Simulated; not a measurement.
# Thickness series of a CuAu/LiH/CuAu junction, part 5 of 6

How fast does the current through CuAu/LiH/CuAu fall with each added layer? Both electrodes are CuAu L1_0(001); the barrier is LiH rock salt(001) (non-polar). In the first transport cell, after relaxation, the nearest pair of electrode and barrier is Cu–H at 2.75 Å, at a slant, at the lower face and Cu–H at 2.75 Å, at a slant, at the upper one. All share a net of side 2.857 Å, which strains the lower electrode by -0.7 % and the barrier by +0.8 %, against typed lattice constants near PBE's. The first steps treat the bulk electrodes alone.

PBE DFT, plane waves, PAW files (the session's first sound run).

So far, transmission at the Fermi level (a spin, zone mean): step 4 (T(E) of the junction) 0.0353; step 5 (34 atoms, atomic planes in the barrier 2, gap between the …) 0.188; step 6 (36 atoms, atomic planes in the barrier 3, gap between the …) 0.0823.

**7. Conductance, 38 atoms**

Level of this step: PBE DFT, plane waves, PAW files; ballistic transmission by layer matching between semi-infinite leads.

System of this step: CuAu/LiH/CuAu. The cell holds 38 atoms: 16 Cu, 14 Au, 4 H and 4 Li. Cell: a = 2.857 Å, b = 2.857 Å, c = 75.876 Å, α = 90.0°, β = 90.0°, γ = 90.0°. Regions: left electrode, 15 atoms (8 Cu and 7 Au); barrier, 8 atoms (4 H and 4 Li); right electrode, 15 atoms (8 Cu and 7 Au). Vacuum lies along c.

Barrier layers are added or taken out in the middle, and the relaxed faces stay.

Input file input.yaml:

```yaml
crystal:
  lattice:
    - [2.857, 0.0, 0.0]
    - [0.0, 2.857, 0.0]
    - [0.0, 0.0, 75.8762330287]
  atoms:
    - { symbol: Cu, position: [0.0, 0.0, 0.0922555024] }
    - { symbol: Au, position: [0.5, 0.5, 0.1163986059] }
    - { symbol: Cu, position: [0.0, 0.0, 0.1405417095] }
    - { symbol: Au, position: [0.5, 0.5, 0.164684813] }
    - { symbol: Cu, position: [0.0, 0.0, 0.1888279165] }
    - { symbol: Au, position: [0.5, 0.5, 0.21297102] }
    - { symbol: Cu, position: [0.0, 0.0, 0.2371141235] }
    - { symbol: Au, position: [0.5, 0.5, 0.261257227] }
    - { symbol: Cu, position: [0.0, 0.0, 0.2854003306] }
    - { symbol: Au, position: [0.5, 0.5, 0.3095434341] }
    - { symbol: Cu, position: [0.0, 0.0, 0.3336865376] }
    - { symbol: Au, position: [0.5, 0.5, 0.3578296411] }
    - { symbol: Cu, position: [0.0, 0.0, 0.3819727446] }
    - { symbol: Au, position: [0.5, 0.5, 0.4061158481] }
    - { symbol: Cu, position: [0.0, 0.0, 0.4293878584] }
    - { symbol: H, position: [0.5, 0.0, 0.4603816011] }
    - { symbol: Li, position: [0.0, 0.5, 0.4607704083] }
    - { symbol: H, position: [0.0, 0.5, 0.4868819544] }
    - { symbol: Li, position: [0.5, 0.0, 0.4869091845] }
    - { symbol: H, position: [0.5, 0.0, 0.5131180425] }
    - { symbol: Li, position: [0.0, 0.5, 0.5130908105] }
    - { symbol: H, position: [0.0, 0.5, 0.5396183957] }
    - { symbol: Li, position: [0.5, 0.0, 0.5392295946] }
    - { symbol: Cu, position: [0.5, 0.5, 0.5706121529] }
    - { symbol: Au, position: [0.0, 0.0, 0.5938841519] }
    - { symbol: Cu, position: [0.5, 0.5, 0.6180272554] }
    - { symbol: Au, position: [0.0, 0.0, 0.6421703589] }
    - { symbol: Cu, position: [0.5, 0.5, 0.6663134624] }
    - { symbol: Au, position: [0.0, 0.0, 0.6904565659] }
    - { symbol: Cu, position: [0.5, 0.5, 0.7145996694] }
    - { symbol: Au, position: [0.0, 0.0, 0.738742773] }
    - { symbol: Cu, position: [0.5, 0.5, 0.7628858765] }
    - { symbol: Au, position: [0.0, 0.0, 0.78702898] }
    - { symbol: Cu, position: [0.5, 0.5, 0.8111720835] }
    - { symbol: Au, position: [0.0, 0.0, 0.835315187] }
    - { symbol: Cu, position: [0.5, 0.5, 0.8594582905] }
    - { symbol: Au, position: [0.0, 0.0, 0.8836013941] }
    - { symbol: Cu, position: [0.5, 0.5, 0.9077444976] }
kpoints:
  mp_grid: { grid: [10, 10, 1] }
scf:
  occupations: { method: fermi_dirac, width: 0.1 }
  max_iter: 150
hamiltonian:
  xc: pbe
output:
  transmission:
    kmesh: [28, 28]
    e_range: [-0.26, 0.27]
    de: 0.0375
    leads: [[6, 8], [30, 32]]
```

The run is started by

```sh
$ dft run input.yaml --threads 4 --pin off --max-ram 10240MiB --backend cpu --events-out ev --progress --plain --runs-dir out
```

Numbers of over 12 decimals in the logs are rounded to 6 here.

The program printed:

```text
[...]
Crystal: 38 atoms, lattice volume = 619.336 Å³
Basis set: ecut = 420 eV, 12145 PW (Γ)
Bands: 352, of which v1, the nominal top of the filled ones, is band 293 counted from 1 (292 counted from 0)
Symmetry: 8 space group operations
[...]
k-points: 36 of 100
[...]
channels       : 9.298469e-1 a spin
[...]
slowest decay  : 0.0161 /Å at (0.2857, 0.2857)
[...]
filled         : 39.8 meV under the level at which it is neutral
    channels       : 9.298469e-1 a spin
[...]
slowest decay  : 0.0147 /Å at (0.2857, 0.2857)
  junction   : crystal 0 to crystal 1, 19.61 to 55.84 Å
    transmission   : 3.607030e-2 a spin
[...]
resistance     : 2.7981e-2 Ω µm² beyond half of each lead's own
[key lines of the parts left out:]
SCF converged after 10 iterations
Free energy (F): -290977.098402 eV
Fermi energy:    12.469410 eV
```

Wall time 9.8 min (4 threads of Arm Neoverse V1, shared host); peak memory 7.2 GiB.

G = 3.4e13 S/m² (1/G = 0.0291 Ω µm²), 0.44 times the step before of this kind. The largest error estimate is 2.6 %, from the mesh across the current. In the worse lead the potential repeats within 6 meV, which the program lets pass.

**8. Conductance, atomic planes in the barrier 5, gap between the electrodes 12.7 Å**

System of this step: CuAu/LiH/CuAu. The cell holds 40 atoms: 16 Cu, 14 Au, 5 H and 5 Li. Cell: a = 2.857 Å, b = 2.857 Å, c = 77.865 Å, α = 90.0°, β = 90.0°, γ = 90.0°. Regions: left electrode, 15 atoms (8 Cu and 7 Au); barrier, 10 atoms (5 H and 5 Li); right electrode, 15 atoms (8 Cu and 7 Au). Vacuum lies along c.

Barrier layers are added or taken out in the middle, and the relaxed faces stay.

Input file input.yaml:

```yaml
crystal:
  lattice:
    - [2.857, 0.0, 0.0]
    - [0.0, 2.857, 0.0]
    - [0.0, 0.0, 77.8648623752]
  atoms:
    - { symbol: Cu, position: [0.0, 0.0, 0.0898993434] }
    - { symbol: Au, position: [0.5, 0.5, 0.1134258442] }
    - { symbol: Cu, position: [0.0, 0.0, 0.136952345] }
    - { symbol: Au, position: [0.5, 0.5, 0.1604788458] }
    - { symbol: Cu, position: [0.0, 0.0, 0.1840053467] }
    - { symbol: Au, position: [0.5, 0.5, 0.2075318475] }
    - { symbol: Cu, position: [0.0, 0.0, 0.2310583483] }
    - { symbol: Au, position: [0.5, 0.5, 0.2545848491] }
    - { symbol: Cu, position: [0.0, 0.0, 0.2781113499] }
    - { symbol: Au, position: [0.5, 0.5, 0.3016378508] }
    - { symbol: Cu, position: [0.0, 0.0, 0.3251643516] }
    - { symbol: Au, position: [0.5, 0.5, 0.3486908524] }
    - { symbol: Cu, position: [0.0, 0.0, 0.3722173532] }
    - { symbol: Au, position: [0.5, 0.5, 0.395743854] }
    - { symbol: Cu, position: [0.0, 0.0, 0.4184215089] }
    - { symbol: H, position: [0.5, 0.0, 0.448623687] }
    - { symbol: Li, position: [0.0, 0.5, 0.4490025642] }
    - { symbol: H, position: [0.0, 0.5, 0.4744472346] }
    - { symbol: Li, position: [0.5, 0.0, 0.4744737693] }
    - { symbol: H, position: [0.5, 0.0, 0.4999867307] }
    - { symbol: Li, position: [0.0, 0.5, 0.5000132654] }
    - { symbol: H, position: [0.0, 0.5, 0.5255527624] }
    - { symbol: Li, position: [0.5, 0.0, 0.5255262258] }
    - { symbol: H, position: [0.5, 0.0, 0.5513763099] }
    - { symbol: Li, position: [0.0, 0.5, 0.5509974385] }
    - { symbol: Cu, position: [0.0, 0.0, 0.5815785021] }
    - { symbol: Au, position: [0.5, 0.5, 0.604256146] }
    - { symbol: Cu, position: [0.0, 0.0, 0.6277826468] }
    - { symbol: Au, position: [0.5, 0.5, 0.6513091476] }
    - { symbol: Cu, position: [0.0, 0.0, 0.6748356484] }
    - { symbol: Au, position: [0.5, 0.5, 0.6983621492] }
    - { symbol: Cu, position: [0.0, 0.0, 0.7218886501] }
    - { symbol: Au, position: [0.5, 0.5, 0.7454151509] }
    - { symbol: Cu, position: [0.0, 0.0, 0.7689416517] }
    - { symbol: Au, position: [0.5, 0.5, 0.7924681525] }
    - { symbol: Cu, position: [0.0, 0.0, 0.8159946533] }
    - { symbol: Au, position: [0.5, 0.5, 0.8395211542] }
    - { symbol: Cu, position: [0.0, 0.0, 0.863047655] }
    - { symbol: Au, position: [0.5, 0.5, 0.8865741558] }
    - { symbol: Cu, position: [0.0, 0.0, 0.9101006566] }
kpoints:
  mp_grid: { grid: [10, 10, 1] }
scf:
  occupations: { method: fermi_dirac, width: 0.1 }
  max_iter: 150
hamiltonian:
  xc: pbe
output:
  transmission:
    kmesh: [28, 28]
    e_range: [-0.26, 0.27]
    de: 0.0375
    leads: [[6, 8], [32, 34]]
```

The program printed:

```text
Warning: at least one further symmetry operation maps every atom of the structure, as the run holds it, onto an atom to within 2.65e-5 (fractional), and is not used: no operation is sought that the atoms, as the run holds them, miss by more than 2.00e-5, twice crystal.symmetry.tolerance (1.0e-5). The run uses 4 unitary operations. The run imposes no operation that its atoms and lattice do not hold. Figures that only  [...]
[...]
channels       : 9.298469e-1 a spin
[...]
slowest decay  : 0.0162 /Å at (0.2857, 0.2857)
[...]
filled         : 39.7 meV under the level at which it is neutral
    channels       : 9.298469e-1 a spin
[...]
slowest decay  : 0.0148 /Å at (0.2857, 0.2857)
  junction   : crystal 0 to crystal 1, 19.61 to 57.82 Å
    transmission   : 1.594659e-2 a spin
[...]
resistance     : 6.4755e-2 Ω µm² beyond half of each lead's own
[key lines of the parts left out:]
SCF converged after 9 iterations
Free energy (F): -291198.486701 eV
Fermi energy:    12.206675 eV
```

The job ended after 17 min (4 threads; peak memory 7.6 GiB).

G = 1.5e13 S/m² (1/G = 0.0659 Ω µm²), 0.44 times the step before of this kind. The largest error estimate is 2 %, from the mesh across the current. In the worse lead the potential repeats within 6 meV, which the program lets pass.

**9. Conductance on a fine mesh, atomic planes in the barrier 6, gap between the electrodes 14.69 Å**

System of this step: CuAu/LiH/CuAu. The cell holds 42 atoms: 16 Cu, 14 Au, 6 H and 6 Li. Cell: a = 2.857 Å, b = 2.857 Å, c = 79.853 Å, α = 90.0°, β = 90.0°, γ = 90.0°. Regions: left electrode, 15 atoms (8 Cu and 7 Au); barrier, 12 atoms (6 H and 6 Li); right electrode, 15 atoms (8 Cu and 7 Au). Vacuum lies along c.

Barrier layers are added or taken out in the middle, and the relaxed faces stay.

Input file input.yaml:

```yaml
crystal:
  lattice:
    - [2.857, 0.0, 0.0]
    - [0.0, 2.857, 0.0]
    - [0.0, 0.0, 79.8534917217]
  atoms:
    - { symbol: Cu, position: [0.0, 0.0, 0.0876605374] }
    - { symbol: Au, position: [0.5, 0.5, 0.1106011467] }
    - { symbol: Cu, position: [0.0, 0.0, 0.1335417559] }
    - { symbol: Au, position: [0.5, 0.5, 0.1564823651] }
    - { symbol: Cu, position: [0.0, 0.0, 0.1794229743] }
    - { symbol: Au, position: [0.5, 0.5, 0.2023635835] }
    - { symbol: Cu, position: [0.0, 0.0, 0.2253041928] }
    - { symbol: Au, position: [0.5, 0.5, 0.248244802] }
    - { symbol: Cu, position: [0.0, 0.0, 0.2711854112] }
    - { symbol: Au, position: [0.5, 0.5, 0.2941260204] }
    - { symbol: Cu, position: [0.0, 0.0, 0.3170666296] }
    - { symbol: Au, position: [0.5, 0.5, 0.3400072389] }
    - { symbol: Cu, position: [0.0, 0.0, 0.3629478481] }
    - { symbol: Au, position: [0.5, 0.5, 0.3858884573] }
    - { symbol: Cu, position: [0.0, 0.0, 0.4080013597] }
    - { symbol: H, position: [0.5, 0.0, 0.4374513988] }
    - { symbol: Li, position: [0.0, 0.5, 0.4378208406] }
    - { symbol: H, position: [0.0, 0.5, 0.4626318503] }
    - { symbol: Li, position: [0.5, 0.0, 0.4626577242] }
    - { symbol: H, position: [0.5, 0.0, 0.4875353242] }
    - { symbol: Li, position: [0.0, 0.5, 0.4875611981] }
    - { symbol: H, position: [0.0, 0.5, 0.5124387981] }
    - { symbol: Li, position: [0.5, 0.0, 0.512464672] }
    - { symbol: H, position: [0.5, 0.0, 0.5373681468] }
    - { symbol: Li, position: [0.0, 0.5, 0.5373422711] }
    - { symbol: H, position: [0.0, 0.5, 0.5625485983] }
    - { symbol: Li, position: [0.5, 0.0, 0.5621791621] }
    - { symbol: Cu, position: [0.5, 0.5, 0.5919986509] }
    - { symbol: Au, position: [0.0, 0.0, 0.6141115427] }
    - { symbol: Cu, position: [0.5, 0.5, 0.6370521519] }
    - { symbol: Au, position: [0.0, 0.0, 0.6599927611] }
    - { symbol: Cu, position: [0.5, 0.5, 0.6829333704] }
    - { symbol: Au, position: [0.0, 0.0, 0.7058739796] }
    - { symbol: Cu, position: [0.5, 0.5, 0.7288145888] }
    - { symbol: Au, position: [0.0, 0.0, 0.751755198] }
    - { symbol: Cu, position: [0.5, 0.5, 0.7746958072] }
    - { symbol: Au, position: [0.0, 0.0, 0.7976364165] }
    - { symbol: Cu, position: [0.5, 0.5, 0.8205770257] }
    - { symbol: Au, position: [0.0, 0.0, 0.8435176349] }
    - { symbol: Cu, position: [0.5, 0.5, 0.8664582441] }
    - { symbol: Au, position: [0.0, 0.0, 0.8893988533] }
    - { symbol: Cu, position: [0.5, 0.5, 0.9123394626] }
kpoints:
  mp_grid: { grid: [10, 10, 1] }
scf:
  occupations: { method: fermi_dirac, width: 0.1 }
  max_iter: 150
hamiltonian:
  xc: pbe
output:
  transmission:
    kmesh: [28, 28]
    e_range: [-0.26, 0.27]
    de: 0.0375
    leads: [[6, 8], [34, 36]]
```

The program printed:

```text
[...]
Crystal: 42 atoms, lattice volume = 651.800 Å³
Basis set: ecut = 420 eV, 12759 PW (Γ)
Bands: 357, of which v1, the nominal top of the filled ones, is band 297 counted from 1 (296 counted from 0)
Symmetry: 4 space group operations
[...]
k-points: 36 of 100
[...]
channels       : 9.298469e-1 a spin
[...]
slowest decay  : 0.0162 /Å at (0.2857, 0.2857)
[...]
filled         : 39.6 meV under the level at which it is neutral
    channels       : 9.298469e-1 a spin
[...]
slowest decay  : 0.0148 /Å at (0.2857, 0.2857)
  junction   : crystal 0 to crystal 1, 19.61 to 59.81 Å
    transmission   : 7.142394e-3 a spin
[...]
resistance     : 1.4600e-1 Ω µm² beyond half of each lead's own
[key lines of the parts left out:]
SCF converged after 12 iterations
Free energy (F): -291419.876768 eV
Fermi energy:    11.957057 eV
```

Elapsed: 22 min, on 4 threads; peak memory 7.8 GiB; 84 min of CPU time.

G = 6.8e12 S/m² (1/G = 0.147 Ω µm²), 0.45 times the step before of this kind. The largest error estimate is 2 %, from the mesh across the current. In the worse lead the potential repeats within 6 meV, which the program lets pass.

**10. Side by side**

Times are for 4 threads of Arm Neoverse V1, shared host. The series side by side:

| no. | gap between the electrodes (Å) | junction conductance (S/m²) | resistance-area product beyond the leads (Ω um²) | time | memory (GiB) |
| --- | --- | --- | --- | --- | --- |
| 1 | 6.74 | 1.77e14 | 0.004498 | 8.9 min | 6.8 |
| 2 | 8.73 | 7.82e13 | 0.01162 | 15 min | 7.2 |
| 3 | 10.72 | 3.43e13 | 0.02798 | 9.8 min | 7.2 |
| 4 | 12.7 | 1.52e13 | 0.06475 | 17 min | 7.6 |
| 5 | 14.69 | 6.80e12 | 0.146 | 22 min | 7.8 |

The runs together. Table of transmission, zone mean by energy, zero at the Fermi level:

| energy (eV) | 6.74 | 8.73 | 10.72 | 12.7 | 14.69 |
| --- | --- | --- | --- | --- | --- |
| -0.260 | 0.187 | 0.0857 | 0.0382 | 0.0170 | 0.00765 |
| -0.223 | 0.191 | 0.0854 | 0.0376 | 0.0167 | 0.00750 |
| -0.185 | 0.191 | 0.0835 | 0.0369 | 0.0164 | 0.00737 |
| -0.147 | 0.192 | 0.0837 | 0.0367 | 0.0162 | 0.00729 |
| -0.110 | 0.187 | 0.0831 | 0.0365 | 0.0161 | 0.00722 |
| -0.072 | 0.191 | 0.0850 | 0.0369 | 0.0162 | 0.00723 |
| -0.035 | 0.187 | 0.0833 | 0.0364 | 0.0161 | 0.00718 |
| 0.003 | 0.188 | 0.0823 | 0.0361 | 0.0159 | 0.00714 |
| 0.040 | 0.184 | 0.0813 | 0.0358 | 0.0159 | 0.00713 |
| 0.077 | 0.181 | 0.0806 | 0.0356 | 0.0159 | 0.00713 |
| 0.115 | 0.183 | 0.0805 | 0.0356 | 0.0159 | 0.00716 |
| 0.152 | 0.182 | 0.0804 | 0.0356 | 0.0159 | 0.00720 |
| 0.190 | 0.186 | 0.0812 | 0.0359 | 0.0160 | 0.00727 |
| 0.228 | 0.188 | 0.0819 | 0.0362 | 0.0162 | 0.00735 |
| 0.265 | 0.185 | 0.0816 | 0.0363 | 0.0163 | 0.00744 |

**11. Decay with thickness**

This step: Fit of the logarithm of the conductance against the barrier's thickness, from PBE DFT, plane waves, PAW files.

No new run: the logarithm is fitted against the thickness.

This step gave:

```
decay constant of the conductance : 0.41 Å⁻¹
r.m.s. misfit of ln G             : 0
```

From the end points alone, β = ln(1.77e+14 / 6.8e+12) / 7.95 Å = 3.26 / 7.95 Å = 0.41 Å⁻¹.

**12. The same cell, other settings, 38 atoms**

This step: PBE DFT, plane waves, PAW files; ballistic transmission by layer matching between semi-infinite leads; changed: crystal.atoms[0].symbol = "CUx".

System of this step: CuAu/LiH/CuAu. The cell holds 38 atoms: 16 Cu, 14 Au, 4 H and 4 Li. Its edges and angles: a = 2.857 Å, b = 2.857 Å, c = 75.876 Å, α = 90.0°, β = 90.0°, γ = 90.0°. Regions: left electrode, 15 atoms (8 Cu and 7 Au); barrier, 8 atoms (4 H and 4 Li); right electrode, 15 atoms (8 Cu and 7 Au). Vacuum lies along c.

This run repeats an earlier one, its twin (the spectrum run, 4 atomic planes between the electrodes), with one setting changed (starting moments or atoms; files written aside). The setting was drawn as a possible misstep, on purpose. Where the input is shown as a difference, that is against the step before, not the twin.

Input file input.yaml:

```yaml
crystal:
  lattice:
    - [2.857, 0.0, 0.0]
    - [0.0, 2.857, 0.0]
    - [0.0, 0.0, 75.8762330287]
  atoms:
    - { symbol: CUx, position: [0.0, 0.0, 0.0922555024] }
    - { symbol: Au, position: [0.5, 0.5, 0.1163986059] }
    - { symbol: Cu, position: [0.0, 0.0, 0.1405417095] }
    - { symbol: Au, position: [0.5, 0.5, 0.164684813] }
    - { symbol: Cu, position: [0.0, 0.0, 0.1888279165] }
    - { symbol: Au, position: [0.5, 0.5, 0.21297102] }
    - { symbol: Cu, position: [0.0, 0.0, 0.2371141235] }
    - { symbol: Au, position: [0.5, 0.5, 0.261257227] }
    - { symbol: Cu, position: [0.0, 0.0, 0.2854003306] }
    - { symbol: Au, position: [0.5, 0.5, 0.3095434341] }
    - { symbol: Cu, position: [0.0, 0.0, 0.3336865376] }
    - { symbol: Au, position: [0.5, 0.5, 0.3578296411] }
    - { symbol: Cu, position: [0.0, 0.0, 0.3819727446] }
    - { symbol: Au, position: [0.5, 0.5, 0.4061158481] }
    - { symbol: Cu, position: [0.0, 0.0, 0.4293878584] }
    - { symbol: H, position: [0.5, 0.0, 0.4603816011] }
    - { symbol: Li, position: [0.0, 0.5, 0.4607704083] }
    - { symbol: H, position: [0.0, 0.5, 0.4868819544] }
    - { symbol: Li, position: [0.5, 0.0, 0.4869091845] }
    - { symbol: H, position: [0.5, 0.0, 0.5131180425] }
    - { symbol: Li, position: [0.0, 0.5, 0.5130908105] }
    - { symbol: H, position: [0.0, 0.5, 0.5396183957] }
    - { symbol: Li, position: [0.5, 0.0, 0.5392295946] }
    - { symbol: Cu, position: [0.5, 0.5, 0.5706121529] }
    - { symbol: Au, position: [0.0, 0.0, 0.5938841519] }
    - { symbol: Cu, position: [0.5, 0.5, 0.6180272554] }
    - { symbol: Au, position: [0.0, 0.0, 0.6421703589] }
    - { symbol: Cu, position: [0.5, 0.5, 0.6663134624] }
    - { symbol: Au, position: [0.0, 0.0, 0.6904565659] }
    - { symbol: Cu, position: [0.5, 0.5, 0.7145996694] }
    - { symbol: Au, position: [0.0, 0.0, 0.738742773] }
    - { symbol: Cu, position: [0.5, 0.5, 0.7628858765] }
    - { symbol: Au, position: [0.0, 0.0, 0.78702898] }
    - { symbol: Cu, position: [0.5, 0.5, 0.8111720835] }
    - { symbol: Au, position: [0.0, 0.0, 0.835315187] }
    - { symbol: Cu, position: [0.5, 0.5, 0.8594582905] }
    - { symbol: Au, position: [0.0, 0.0, 0.8836013941] }
    - { symbol: Cu, position: [0.5, 0.5, 0.9077444976] }
kpoints:
  mp_grid: { grid: [10, 10, 1] }
scf:
  occupations: { method: fermi_dirac, width: 0.1 }
  max_iter: 150
hamiltonian:
  xc: pbe
output:
  transmission:
    kmesh: [12, 12]
    e_range: [-4, 2]
    de: 0.1
    leads: [[6, 8], [30, 32]]
  dos: { projected: true, e_range: [-6, 5], de: 0.05 }
  write_potential: true
  write_density: true
  volumetric_format: npy
```

The program printed:

```text
Error: YAML parse error: error: line 7 column 17: `CUx` is not an element symbol (H … Og, case-exact)
 --> <input>:7:17
  |
5 |     - [0.0, 0.0, 75.8762330287]
6 |   atoms:
7 |     - { symbol: CUx, position: [0.0, 0.0, 0.0922555024] }
  |                 ^ `CUx` is not an element symbol (H … Og, case-exact)
8 |     - { symbol: Au, position: [0.5, 0.5, 0.1163986059] }
9 |     - { symbol: Cu, position: [0.0, 0.0, 0.1405417095] }
  |
```

Elapsed: 0.03 s, on 4 threads; peak memory 0.02 GiB.

The program refused the input before any cycle.

The program's message: “Error: YAML parse error: error: line 7 column 17: `CUx` is not an element symbol (H … Og, case-exact)”

The change that led to it: crystal.atoms[0].symbol = "CUx".

(Part 5 of 6 ends here.)

[Logs are printed without paths, hosts, clocks, repeated set-up lines and the standing remarks that a program may print on its own settings, such as how far it seeks lower states.]

[Hosts, paths, dates, database ids (printed as entryN), source tags and the programs' standing remarks are cut or masked in the printed files.]
